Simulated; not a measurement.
**What other settings do to the phonons of AgF (model cell, started as CsCl type)**

Aim: a phonon run on AgF (model cell, started as CsCl type) at the usual settings, then tests of other inputs against it.

Main program and level: unnamed code; DFT LDA, scalar-relativistic, plane waves, PAW.

The structure was built from a prototype and need not be the compound's stable phase.

## Step 1: The starting structure

The structure is cubic, space group Pm-3m (No. 221). Conventional cell: a = 2.902 Å, b = 2.902 Å, c = 2.902 Å, α = 90.00°, β = 90.00°, γ = 90.00°. Ag has 8 F at 2.51 Å nearest. Nearest to F lie 8 Ag at 2.51 Å. Farther neighbours and most contacts between anions are not listed.

## Step 2: Zone-centre response

The cell comes from relaxations at this level that are not shown. The zone centre comes first: it holds the modes that light can see, as far as symmetry allows. No field response is asked, since the mesh shows no gap.

Contents of input.yaml:

```yaml
crystal:
  lattice:
    - [2.9018678117, 0.0, 0.0]
    - [0.0, 2.9018678117, 0.0]
    - [0.0, 0.0, 2.9018678117]
  atoms:
    - { symbol: Ag, position: [0.0, 0.0, 0.0] }
    - { symbol: F, position: [0.5, 0.5, 0.5] }
kpoints:
  mp_grid: { grid: [12, 12, 12] }
hamiltonian:
  xc: lda
scf:
  occupations: { method: methfessel_paxton, width: 0.15 }
output:
  eigenvalues: true
phonons:
  method: dfpt
```

The run is started by

```console
> dft run input.yaml --threads 4 --pin off --max-ram 7168MiB --backend cpu --events-out ev --progress --plain --runs-dir out
```

Numbers of over 12 decimals in the logs are rounded to 6 here.

What it wrote:

```text
Engine: dft, aarch64-unknown-linux-gnu
Pseudopotentials: kind: paw
Pseudopotential: Ag, paw, valence charge 19, recommended cutoff 420 eV (normal), Ag.paw
Pseudopotential: F, paw, valence charge 7, recommended cutoff 420 eV (normal), F.paw
Functional definition: SPW92
  exchange = slater_x
  correlation = pw_c
Crystal: 2 atoms, lattice volume = 24.436 Å³
Basis set: ecut = 420 eV, 461 PW (Γ), exchange–correlation on 40×40×40 points (8 copies of the dense FFT grid, shifted against one another)
Bands: 17, of which v1, the nominal top of the filled ones, is band 13 counted from 1 (12 counted from 0)
Symmetry: 48 space group operations
k-points: 196 of 1728 (irreducible under 8 space group operations, time reversal used)
Non-local potential: Ag, projectors of the file, l = 0: 3, l = 1: 2, l = 2: 2, l = 3: 1
Non-local potential: F, projectors of the file, l = 0: 2, l = 1: 2, l = 2: 1
PAW form: soft (Blöchl's): semilocal exchange-correlation on the pseudo side does not see the compensation charge
PAW frozen core: Ag, regenerated for the run's functional, and the local potential with it (the file was generated under x = pbe(κ = 0.804, μ = 0.219515), c = pbe(β = 0.066725))
PAW frozen core: F, regenerated for the run's functional, and the local potential with it (the file was generated under x = pbe(κ = 0.804, μ = 0.219515), c = pbe(β = 0.066725))
PAW one-centre angular grid: Ag, 590 points (default); XC on 64 Gauss nodes
PAW one-centre angular grid: F, 110 points (default); XC on 64 Gauss nodes
Initial density: superposition of atomic densities (neutral atoms: chi_scale 0, normalization atom), corrected by the library's trained network
Initial wavefunctions: pseudopotential atomic-orbital guess
Functional: x = slater, c = lda
SCF iter   1: F=—  HF=-8250.806249 eV  |F-HF|=—  |Δ(HF+E_count)|=         —  Δρ=2.57e-2  dr2=1.16e-1  ethr=1.77e-3  ⟨swp⟩=4.6  Hψ=13705  notcnv=0
preconditioner: auto → none  [metal: Δε(μ)=0.053 eV  Ē_g=15.320 eV  σ=0.150 eV  W_gap=0.29  n_scr=6 (ndim 8)  ℏωp=31.9 eV  f_vac=0.000  D(μ)=0.58/eV (n_scr^D=0)  sad-step TF]
SCF iter   2: F=—  HF=-8250.782054 eV  |F-HF|=—  |Δ(HF+E_count)|=   2.42e-2  S|Δr|=    0.00e0  Δρ=1.30e-2  dr2=3.32e-2  ethr=4.44e-4  ⟨swp⟩=1.2  Hψ=4939  notcnv=0
SCF iter   3: F=—  HF=-8250.772994 eV  |F-HF|=—  |Δ(HF+E_count)|=   9.06e-3  S|Δr|=    0.00e0  Δρ=1.62e-3  dr2=4.57e-4  ethr=1.28e-4  ⟨swp⟩=2.2  Hψ=4452  notcnv=0
SCF iter   4: F=—  HF=-8250.772860 eV  |F-HF|=—  |Δ(HF+E_count)|=   1.33e-4  S|Δr|=    0.00e0  Δρ=4.63e-4  dr2=3.83e-5  ethr=1.76e-6  ⟨swp⟩=2.4  Hψ=5573  notcnv=0
SCF iter   5: F=—  HF=-8250.772846 eV  |F-HF|=—  |Δ(HF+E_count)|=   1.45e-5  S|Δr|=    0.00e0  Δρ=3.48e-5  dr2=8.60e-8  ethr=1.47e-7  ⟨swp⟩=2.2  Hψ=5243  notcnv=0
SCF iter   6: F=—  HF=-8250.772846 eV  |F-HF|=—  |Δ(HF+E_count)|=   1.17e-7  S|Δr|=    0.00e0  Δρ=4.07e-6  dr2=2.77e-9  ethr=3.31e-10  ⟨swp⟩=2.1  Hψ=4402  notcnv=0
SCF iter   7: F=-8250.772846 eV  HF=-8250.772846 eV  |F-HF|=3.64e-12  |Δ(HF+E_count)|=  7.84e-10  S|Δr|=    0.00e0  Δρ=2.05e-7  dr2=5.92e-12  ethr=1.00e-12  ⟨swp⟩=4.1  Hψ=16365  notcnv=0
SCF 1 converged in 7 iterations: F = -8250.772846 eV  dr2 = 5.92e-12
  greatest PAW one-centre occupation: 1.002 electrons in one spin orbital (limit 2), on the Ag atom at site 0 (counted from 0), in its partial waves of l = 0
DFPT response loops at Γ: preconditioner auto → Kerker (q_TF=auto, 2.757 Å⁻¹) (partly filled bands, converged f_vac=0.000); β = 1.00, the filter's whole step (`scf.mixing.beta` (0.50) is not read by the response loops under this deck's `scf.mixing.preconditioner`; to damp them name `kerker` or `kerker_dos`, under which they read `scf.mixing.beta`, and type it under 1.00, their step now; both keys bind the ground state too); Broyden in place of MSR1
SCF converged after 7 iterations
Stability not checked: this state was not tested for a lower state beside it, because cold or Methfessel-Paxton smearing, or corrected tetrahedra, fill the levels in a way that the test cannot read (fill_not_monotonic; see scf.lower_state_search)
Free energy (F): -8250.772846 eV
Harris-Foulkes:  -8250.772846 eV  (|F-HF|=3.64e-12)
Internal energy: -8250.776139 eV  (E = F + TS)
E sigma→0 (E₀):  -8250.773669 eV
Entropy (-TS):   0.003293 eV (1.647 meV/atom)
Fermi energy:    11.846585 eV
Step filling:    the computed levels leave a gap of 0.0000 eV = 0.0 smearing widths at the electron count; against every level under it full and every level over it empty, smearing changes F+E_penalty+E_count by +0.806 meV and its σ→0 estimate by -0.017 meV
--- Per-component energies (eV) ---
  E_band       = -267.140421
  E_kinetic    = 733.459982
  E_local      = -2681.712614  (includes V_loc(G=0)·N_el)
  E_nonlocal   = 166.479569
  E_hartree    = 1166.390025
  E_xc         = -259.954250
  E_vxc        = -333.328103  (∫ρ·V_xc dr)
  E_paw        = -3960.780380  (= ΣΔE_a)
  E_vpaw       = -484.821630  (= ΣTr[D̂ρ^β])
  E_aug_tail   = 0.002229  (compensation charges beyond the density's cutoff)
  E_ewald      = -3415.498759
  E_core_change = 0.838059  (= ΣΔE_core)
  E_smearing   = 0.003293  (= −TS)
  E_closure    = 0.000000  (closes the sum)
  Σ components = -8250.772846   (vs F -8250.772846, Δ=0.00e0)
--- Band table (eV; the first three rows and the last of 196) ---
  k-point 0: bands = [... 9 lower, 8.8108, 11.0023, 11.0119, 11.0119, 11.0119, 28.9285, 28.9285, 29.2408]
  k-point 1: bands = [... 9 lower, 9.0290, 11.0175, 11.0620, 11.0620, 11.4011, 27.2867, 28.8471, 29.2616]
  k-point 2: bands = [... 9 lower, 9.4229, 11.0329, 11.1887, 11.1887, 12.2494, 25.3447, 28.6189, 29.2929]
  k-point 195: bands = [... 9 lower, 11.6778, 11.8819, 11.8819, 11.8819, 20.0738, 20.0738, 20.0738, 25.1894]
--- Phonons (Γ-DFPT): 2 representative perturbations + reference, on 196 of 1728 k-points (Σ response iterations 8) ---
  k mesh reduced under 8 symmetry operations, with k and −k counted as one. Each operation leaves every solved perturbation unchanged. A smaller set is not used because it would not reduce the number of displacements times k-points to solve
  ASR residual: 1.287e-4 → 0.000e0 eV/Å²; symmetrization residual: 3.029e-6 eV/Å²
  ASR residual per site (eV/Å²): 1.07e-5 1.29e-4
  Γ frequencies (cm⁻¹): 0.00 0.00 0.00 169.16 169.16 169.16
  non-analytic LO–TO correction: not included (Born effective charges unavailable; polar crystals: no LO–TO splitting at Γ)
```

It took 16 s on 4 threads of Arm Neoverse N1, shared host; peak memory 0.47 GiB.

The column dr2 measures how far the density is from self-consistency, as an energy; F and HF (Harris–Foulkes) agree once it is small.

Numbers from this step:

```yaml
volume_per_atom: 12.22 Å³
gap_on_the_k_mesh: 0 eV
sum_rule_residual_before_enforcement: 1.29e-4 eV/Å²
point_group: m-3m
highest_optical_mode_at_the_zone_centre_no_lo_to_term: 169.2 cm⁻¹
lowest_optical_zone_centre_mode: 169.2 cm⁻¹
```

Patterns of degenerate modes are one choice out of their space. Modes at Γ, with each element's share of the kinetic energy:

| mode | frequency (cm⁻¹) | symmetry | Ag % | F % |
| --- | --- | --- | --- | --- |
| 1 | 0.0 | acoustic | 85 | 15 |
| 2 | 0.0 | acoustic | 85 | 15 |
| 3 | 0.0 | acoustic | 85 | 15 |
| 4 | 169.2 | T1u | 15 | 85 |
| 5 | 169.2 | T1u | 15 | 85 |
| 6 | 169.2 | T1u | 15 | 85 |

Displacements in mode 6 (169.2 cm⁻¹), the largest set to 1:
```
Ag1  0.00  0.00 -0.18
F2   0.00  0.00  1.00
```

Before it was imposed, the acoustic sum rule was missed by 1.3e-4 eV/Å². Small misses are needed for a sound result but don't prove that mesh and cutoff are converged. The lowest optical mode is real, 169 cm⁻¹.

## Step 3: Response at finite wavevector

Stability and thermal properties need the whole zone. Linear response on a 4×4×4 q mesh gives force constants as far as a supercell of that size would.

Edit input.yaml of step 2 so:

```diff
@@ -18 +18,8 @@
   method: dfpt
+  qmesh: [4, 4, 4]
+  temperatures: { t_max: 1000, t_step: 50 }
+  qpath:
+    path:
+      - [[0.0, 0.0, 0.0], [0.0, 0.5, 0.0], [0.5, 0.5, 0.0], [0.0, 0.0, 0.0], [0.5, 0.5, 0.5], [0.0, 0.5, 0.0]]
+      - [[0.5, 0.5, 0.5], [0.5, 0.5, 0.0]]
+    npoints: 10
```

What it wrote:

```text
[...]
Crystal: 2 atoms, lattice volume = 24.436 Å³
Basis set: ecut = 420 eV, 461 PW (Γ), exchange–correlation on 40×40×40 points (8 copies of the dense FFT grid, shifted against one another)
Bands: 17, of which v1, the nominal top of the filled ones, is band 13 counted from 1 (12 counted from 0)
Symmetry: 48 space group operations
k-points: 84 of 1728
[...]
SCF iter   1: F=—  HF=-8250.806248 eV  |F-HF|=—  |Δ(HF+E_count)|=         —  Δρ=2.57e-2  dr2=1.16e-1  ethr=1.77e-3  ⟨swp⟩=4.6  Hψ=5882  notcnv=0
[...]
SCF iter   7: F=-8250.772846 eV  HF=-8250.772846 eV  |F-HF|=1.82e-12  |Δ(HF+E_count)|=  7.60e-10  S|Δr|=    0.00e0  Δρ=2.05e-7  dr2=5.89e-12  ethr=1.00e-12  ⟨swp⟩=4.1  Hψ=7013  notcnv=0
SCF 1 converged in 7 iterations: F = -8250.772846 eV  dr2 = 5.89e-12
[...]
iter 1 solved again at ethr=1.30e-9 eV; its pass at ethr=3.10e-3 eV (dr2=3.39e-7 eV) is discarded
[...]
SCF iter   2: F=-8250.772846 eV  HF=-8250.772846 eV  |F-HF|=1.82e-12  |Δ(HF+E_count)|=  2.42e-10  S|Δr|=    0.00e0  Δρ=1.03e-7  dr2=1.64e-12  ethr=1.00e-12  ⟨swp⟩=4.8  Hψ=5214  notcnv=0
SCF 2 converged in 2 iterations: F = -8250.772846 eV  dr2 = 1.64e-12
phonons: the bands overlap, so this run is a metal and interpolates without the dipole-dipole term. If the crystal is really an insulator or semiconductor, its LO-TO splitting is missing
NSCF: frozen V_eff on 84 k-points
[...]
DFPT response loops at q = (0, 0, 0) (fractional): preconditioner auto → Kerker (q_TF=auto, 2.757 Å⁻¹) (partly filled bands, converged f_vac=0.000); β = 1.00, the filter's whole step (`scf.mixing.beta` (0.50) is not read by the response loops under this deck's `scf.mixing.preconditioner`; to damp them name `kerker` or `kerker_dos`, under which they read `scf.mixing.beta`, and type it under 1.00, their step now; both keys bind the ground state too); Broyden in place of MSR1
[...]
SCF converged after 7 iterations
[...]
Free energy (F): -8250.772846 eV
[...]
Internal energy: -8250.776139 eV  (E = F + TS)
E sigma→0 (E₀):  -8250.773669 eV
Entropy (-TS):   0.003293 eV (1.647 meV/atom)
Fermi energy:    11.846585 eV
[...]
--- Band table (eV; the first three rows and the last of 84) ---
  k-point 0: bands = [... 9 lower, 8.8108, 11.0023, 11.0119, 11.0119, 11.0119, 28.9285, 28.9285, 29.2408]
  k-point 1: bands = [... 9 lower, 9.0290, 11.0175, 11.0620, 11.0620, 11.4011, 27.2867, 28.8471, 29.2616]
  k-point 2: bands = [... 9 lower, 9.4229, 11.0329, 11.1887, 11.1887, 12.2494, 25.3447, 28.6189, 29.2929]
  k-point 83: bands = [... 9 lower, 11.6778, 11.8819, 11.8819, 11.8819, 20.0738, 20.0738, 20.0738, 25.1894]
--- Phonons (Γ-DFPT): 2 representative perturbations + reference (Σ response iterations 8) ---
  ASR residual: 1.284e-4 → 0.000e0 eV/Å²; symmetrization residual: 2.319e-6 eV/Å²
  ASR residual per site (eV/Å²): 1.13e-5 1.28e-4
  Γ frequencies (cm⁻¹): 0.00 0.00 0.00 169.16 169.16 169.16
--- Phonons (arbitrary-q DFPT): 10 irreducible q on the 4×4×4 mesh ---
  q = [0.0000, 0.0000, 0.0000] (star 1, of the zone-centre solve; hermiticity 2.73e-6, symmetrization 1.44e-11): -0.00 -0.00 0.00 169.16 169.16 169.16
  q = [0.0000, 0.0000, 0.2500] (star 6, 4 solved perturbations in 1848 linear systems a pass and spin channel, the states on 588 of 1728 k-point pairs; hermiticity 5.11e-7, symmetrization 2.29e-13): -13.71 -13.71 107.33 138.55 138.55 248.22
[...]
q = [0.0000, 0.2500, -0.5000] (star 12, 6 solved perturbations on 588 of 1728 k-point pairs; hermiticity 1.61e-6, symmetrization 5.01e-10): 41.13 78.73 112.09 113.61 204.80 267.61
[...]
sum rule: each row above includes the acoustic sum rule's correction from the zone centre's row sums; it moved no ω² by more than (1.36 cm⁻¹)²
  mesh force constants: q→R imaginary residual 3.33e-18; ASR residual 1.284e-4 → 0.000e0 eV/Å²; symmetrization residual 1.998e-15 eV/Å²
  interpolated dispersion: 62 rows × 6 modes
  density of states and harmonic sums: on the 24×24×24 q-mesh, interpolated from the force constants of a 4×4×4 supercell (no non-analytic term)
  largest difference from the sums on the solved wave vectors: F 4.93e-2 eV, S 6.45e-5 and C_V 1.52e-5 eV/K
  zero-point energy: 0.048833 eV/cell   skipped modes (ω ≤ 0): 43, of them read as no rigid motion or as one in doubt: 40 (5.729e-2 modes/cell left out, lowest -16.23 cm⁻¹)   left out of the sums: 9.58e-3 of the cell's modes: C_V's classical limit lies that fraction below 3 k_B per atom; for a crystal, a wire or a layer, F and S can be off by more, and a phonons.interpolated_qmesh denser along its periods is the remedy for the sampling
```

It took 6.7 min on 4 threads; peak memory 1.3 GiB; 19 min of CPU time.

This step gave:

```yaml
sum_rule_residual_before_enforcement: 1.28e-4 eV/Å²
lowest_frequency_on_the_path: -16.29 cm⁻¹
highest_frequency_on_the_path_or_at_a_solved_wavevector: 285.6 cm⁻¹
lowest_mode_on_the_q_mesh_acoustic_modes_at_gamma_apart: -13.71 cm⁻¹
```

Frequencies (cm⁻¹) solved at each irreducible wavevector; negative means imaginary. Frequencies by wavevector, by row:

| q in reciprocal lattice units | star | mode 1 | mode 2 | mode 3 | mode 4 | mode 5 | mode 6 |
| --- | --- | --- | --- | --- | --- | --- | --- |
| 0 0 0 | 1 | 0 | 0 | 0 | 169.2 | 169.2 | 169.2 |
| 0 0 0.25 | 6 | -13.7 | -13.7 | 107.3 | 138.6 | 138.6 | 248.2 |
| 0 0 -0.5 | 3 | 51.2 | 51.2 | 92.6 | 92.6 | 150.6 | 285.6 |
| 0 0.25 0.25 | 12 | 22.1 | 59.8 | 113.9 | 127.8 | 217.4 | 225.9 |
| 0 0.25 -0.5 | 12 | 41.1 | 78.7 | 112.1 | 113.6 | 204.8 | 267.6 |
| 0 -0.5 -0.5 | 3 | 27.5 | 83.8 | 83.8 | 127 | 255 | 255 |
| 0.25 0.25 0.25 | 8 | 59.2 | 59.2 | 104.8 | 181.9 | 181.9 | 228.3 |
| 0.25 0.25 -0.5 | 12 | 67.1 | 85 | 99.4 | 122.8 | 208.6 | 241.8 |
| 0.25 -0.5 -0.5 | 6 | 80.2 | 86.6 | 86.6 | 141.2 | 216.3 | 216.3 |
| -0.5 -0.5 -0.5 | 1 | 108.8 | 108.8 | 108.8 | 138.8 | 138.8 | 138.8 |

Symmetry leaves 10 wavevectors to solve. The lowest mode among them, the acoustic zeros apart, lies at q = (0, 0, 0.25) and is imaginary, 13.7i cm⁻¹, so the energy falls along it.

## Step 4: Test: a larger cell

The change under test: a larger cell. A larger cell should soften most modes. Against the base run the input also has a 2×2×2 q mesh and a cap on SCF iterations.

Edit input.yaml of step 3 so:

```diff
@@ -2,5 +2,5 @@
   lattice:
-    - [2.9018678117, 0.0, 0.0]
-    - [0.0, 2.9018678117, 0.0]
-    - [0.0, 0.0, 2.9018678117]
+    - [3.0759798804, 0.0, 0.0]
+    - [0.0, 3.0759798804, 0.0]
+    - [0.0, 0.0, 3.0759798804]
   atoms:
@@ -14,2 +14,3 @@
   occupations: { method: methfessel_paxton, width: 0.15 }
+  max_iter: 60
 output:
@@ -18,3 +19,3 @@
   method: dfpt
-  qmesh: [4, 4, 4]
+  qmesh: [2, 2, 2]
   temperatures: { t_max: 1000, t_step: 50 }
```

What it wrote:

```text
[...]
Crystal: 2 atoms, lattice volume = 29.104 Å³
Basis set: ecut = 420 eV, 587 PW (Γ), exchange–correlation on 48×48×48 points (8 copies of the dense FFT grid, shifted against one another)
Bands: 17, of which v1, the nominal top of the filled ones, is band 13 counted from 1 (12 counted from 0)
Symmetry: 48 space group operations
k-points: 84 of 1728
[...]
SCF iter   1: F=—  HF=-8250.586123 eV  |F-HF|=—  |Δ(HF+E_count)|=         —  Δρ=2.71e-2  dr2=1.65e-1  ethr=1.77e-3  ⟨swp⟩=4.8  Hψ=5901  notcnv=0
[...]
SCF iter   7: F=-8250.542905 eV  HF=-8250.542905 eV  |F-HF|=7.28e-12  |Δ(HF+E_count)|=  4.55e-10  S|Δr|=    0.00e0  Δρ=1.85e-7  dr2=6.93e-12  ethr=1.00e-12  ⟨swp⟩=4.0  Hψ=7150  notcnv=0
SCF 1 converged in 7 iterations: F = -8250.542905 eV  dr2 = 6.93e-12
[...]
SCF iter   2: F=-8250.542905 eV  HF=-8250.542905 eV  |F-HF|=0.00e0  |Δ(HF+E_count)|=   1.04e-7  S|Δr|=    0.00e0  Δρ=7.40e-8  dr2=1.04e-12  ethr=1.00e-12  ⟨swp⟩=5.0  Hψ=5176  notcnv=0
SCF 2 converged in 2 iterations: F = -8250.542905 eV  dr2 = 1.04e-12
[...]
SCF converged after 7 iterations
[...]
Free energy (F): -8250.542905 eV
[...]
Internal energy: -8250.547877 eV  (E = F + TS)
E sigma→0 (E₀):  -8250.544148 eV
Entropy (-TS):   0.004972 eV (2.486 meV/atom)
Fermi energy:    8.474756 eV
[...]
--- Band table (eV; the first three rows and the last of 84) ---
  k-point 0: bands = [... 9 lower, 6.2624, 7.7542, 7.7542, 7.7542, 7.8405, 24.2583, 24.2583, 24.2583]
  k-point 1: bands = [... 9 lower, 6.3487, 7.7580, 7.8008, 7.8008, 8.2024, 22.6280, 24.2931, 24.2931]
  k-point 2: bands = [... 9 lower, 6.6255, 7.7685, 7.9155, 7.9155, 8.9488, 20.7541, 24.3759, 24.3759]
  k-point 83: bands = [... 9 lower, 8.2226, 8.4868, 8.4868, 8.4868, 16.4603, 16.4603, 16.4603, 19.6688]
[...]
ASR residual: 6.967e-5 → 0.000e0 eV/Å²; symmetrization residual: 2.674e-6 eV/Å²
  ASR residual per site (eV/Å²): 5.63e-5 6.97e-5
  Γ frequencies (cm⁻¹): -52.74 -52.74 -52.74 0.00 0.00 0.00
--- Phonons (arbitrary-q DFPT): 4 irreducible q on the 2×2×2 mesh ---
[...]
interpolated dispersion: 62 rows × 6 modes
[...]
```

It took 96 s on 4 threads; peak memory 0.7 GiB; 4.5 min of CPU time.

The run finished. A setting was moved off its sound value on purpose, so it serves as a test and not as the result.

The fault put into the input: a cell 6 % too long on each side.

(Continued in part 2 of 2.)

[Logs are printed without paths, hosts, clocks, repeated set-up lines and the standing remarks that a program may print on its own settings, such as how far it seeks lower states.]

[Hosts, paths, dates, database ids (printed as entryN), source tags and the programs' standing remarks are cut or masked in the printed files.]
